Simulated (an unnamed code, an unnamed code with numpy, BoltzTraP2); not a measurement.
# CsNaBr2 (invented, alpha-NaFeO2 type): Seebeck coefficient, 600 K against p-type doping, fitted and tested on a withheld row

System: CsNaBr2 (invented, alpha-NaFeO2 type), 1 Na, 1 Cs and 2 Br in the cell, space group R-3m. Cell as run: a = 8.216, b = 8.216, c = 8.216 Å, angles 32.3, 32.3, 32.3°, 4 atoms. From the study “Band extrema and thermoelectric coefficients of CsNaBr2 (invented, alpha-NaFeO2 type)”.

Method: DFT PBEsol, scalar-relativistic, plane waves, PAW (unnamed code). Settings shared by all rows: cutoff 420 eV. At 300 K and 1e18 cm⁻³ the holes give a Lorenz number of 3.34e-8 V²/K², against 1.86e-8 for one parabolic band: non-parabolic or further bands raise it, and so does an edge that the interpolation resolves poorly, so the value is rough. Semilocal functionals usually give gaps that are too small, and light masses that are too light along with them. Spin–orbit coupling is left out, which can shift and split bands of the heavier elements. The structure was built on a prototype and is not known to exist; its stability against other structures was not tested.

Boltzmann transport in rigid bands with a constant relaxation time, without phonon drag. Mean of the diagonal.

Computed values, one withheld:

```csv
p-type doping (cm⁻³),"Seebeck coefficient, 600 K (μV/K)"
1.000e17,?
1.000e18,851.0
3.000e18,756.3
1.000e19,652.7
3.000e19,558.4
1.000e20,455.7
3.000e20,363.8
1.000e21,266.6
```

Q: Fit the rows given and predict the Seebeck coefficient, 600 K at p-type doping = 1.000e17 cm⁻³.

**Law.** For a non-degenerate semiconductor the Seebeck coefficient moves by (k/e) ln 10 = 198 μV/K for each decade of carriers, a straight line in log10 n. Only rows with |S| over 200 μV/K (a picked bound, near the onset of degeneracy) and past any maximum of |S| are used. In symbols, S = c0 + c1 log10 n, with Seebeck coefficient, 600 K in μV/K.

**Fit.** Least squares on 7 rows: the means are 19.4901 for log10 n and 557.786 for the value; the sums about the means are Sxx = 7.00091 and Sxy = -1367.72. So c1 = Sxy/Sxx = -195.363 and c0 = 557.786 − c1 × 19.4901 = 4365.44.

```csv
p-type doping (cm⁻³),log10 n,computed,fit,computed − fit
1.000e18,18,851.0,848.91,2.09
3.000e18,18.477,756.3,755.72,0.58
1.000e19,19,652.7,653.54,-0.84
3.000e19,19.477,558.4,560.35,-1.95
1.000e20,20,455.7,458.18,-2.48
3.000e20,20.477,363.8,364.99,-1.19
1.000e21,21,266.6,262.82,3.78
```

The slope is -195 μV/K a decade, 98 % of the non-degenerate 198.

**Prediction.** At p-type doping = 1.000e17 cm⁻³, log10 n = 17, so the law predicts 1044.27 μV/K. The computed value is 1049.4 μV/K, 5.13 above the prediction (0.5 % of it). The row lies beyond the fitted rows, so this is an extrapolation. The miss is 2.4 times the rms residual of the fit, 2.11.

Wall times in the study that this comes from, which may hold more runs than are used here (unnamed code, PBEsol, CsNaBr2, 4 atoms, k-mesh 6×6×6, cutoff 420 eV), all on 2 threads of Arm Neoverse V2, shared host:

| run | dense mesh | runs | wall time |
| --- | --- | --- | --- |
| SCF | – | 1 | 2.8 s |
| cell relaxation | – | 3 | 12 to 19 s each |
| SCF, dense-mesh levels and bands, from a saved state | 18×18×18 | 1 | 42 s |
| SCF and states at listed k-points, from a saved state | – | 3 | 4.1 to 18 s each |

[Launcher and loader lines and one remark on files are left out of these logs.]

[Logs are printed without paths, hosts, clocks, repeated set-up lines and the standing remarks that a program may print on its own settings, such as how far it seeks lower states.]

[Hosts, paths, dates, database ids (printed as entryN), source tags and the programs' standing remarks are cut or masked in the printed files.]
